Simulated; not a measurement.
# BiP (model cell, started as NiAs type), mode at Γ of 141.9i cm⁻¹, pattern of space group no. 186: energy from the parent against largest atomic shift, fitted and tested on a withheld row

System: BiP (model cell, started as NiAs type), mode at Γ of 141.9i cm⁻¹, pattern of space group no. 186, 2 Bi and 2 P in the cell. Cell as run: a = 3.968, b = 3.968, c = 7.176 Å, angles 90.0, 90.0, 120.0°, 4 atoms. From the study “BiP (model cell, started as NiAs type): a soft mode frozen in”.

Method: DFT PBEsol, scalar-relativistic, plane waves, norm-conserving pseudopotentials. Settings shared by all rows: cutoff 897.976 eV, Methfessel-Paxton occupations, smearing width 0.2 eV. Each path keeps the symmetry of its pattern, so a lower phase may lie along a pattern not tried. Spin-orbit coupling is left out, which can matter for the heavy elements here. The starting cell was built on a prototype and not taken from a measurement, so the phase need not exist.

Computed values, one withheld:

| largest atomic shift (Å) | energy from the parent (meV/atom) |
| --- | --- |
| 0 | 0.00 |
| 0.04 | -1.04 |
| 0.08 | -3.93 |
| 0.14 | -10.22 |
| 0.22 | -17.23 |
| 0.32 | -11.18 |
| 0.45 | ? |

**Question.** What energy from the parent should the row at largest atomic shift = 0.45 Å hold? Fit a suitable law to the other rows.

**Law.** Measured from the parent, where it is zero, the energy is expanded in even powers of the amplitude, as for a mode whose two signs are alike. In symbols, E = c2 u² + c4 u⁴ + c6 u⁶, with energy from the parent in meV/atom.

**Fit.** Least squares on 5 rows gives c2 = -650.369, c4 = 6800.89 and c6 = -14803.4.

| largest atomic shift (Å) | computed | fit | computed − fit |
| --- | --- | --- | --- |
| 0.04 | -1.04 | -1.023 | -0.017 |
| 0.08 | -3.93 | -3.888 | -0.042 |
| 0.14 | -10.22 | -10.246 | 0.026 |
| 0.22 | -17.23 | -17.225 | -0.005 |
| 0.32 | -11.18 | -11.180 | 0.000 |

The quadratic term is negative, so the parent is unstable along this mode; the fit's minimum lies at u = 0.244 Å, 17.7 meV/atom down.

**Prediction.** At largest atomic shift = 0.45 Å the law predicts 24.255 meV/atom. The computed value is 46.66 meV/atom, 22.405 above the prediction (92.4 % of it). The row lies beyond the fitted rows, so this is an extrapolation. The miss is 950 times the rms residual of the fit, 0.024.

So the prediction fails: the law follows the fitted rows but not this one.

Measured cost of this study's runs, whether or not they are used above (PBEsol, BiP, 4 atoms, cutoff 898 eV), all on 4 threads of Arm Neoverse V2, shared host:

| run | k-mesh | runs | wall time |
| --- | --- | --- | --- |
| SCF | 6×6×4 | 1 | 1.3 s |
| cell relaxation | 12×12×8 | 2 | 21 to 61 s each |
| SCF | 12×12×8 | 8 | 6.3 to 14 s each |
| DFPT phonons | 12×12×8 | 1 | 6 min |

[Hosts, paths, dates, database ids (printed as entryN), source tags and the programs' standing remarks are cut or masked in the printed files.]
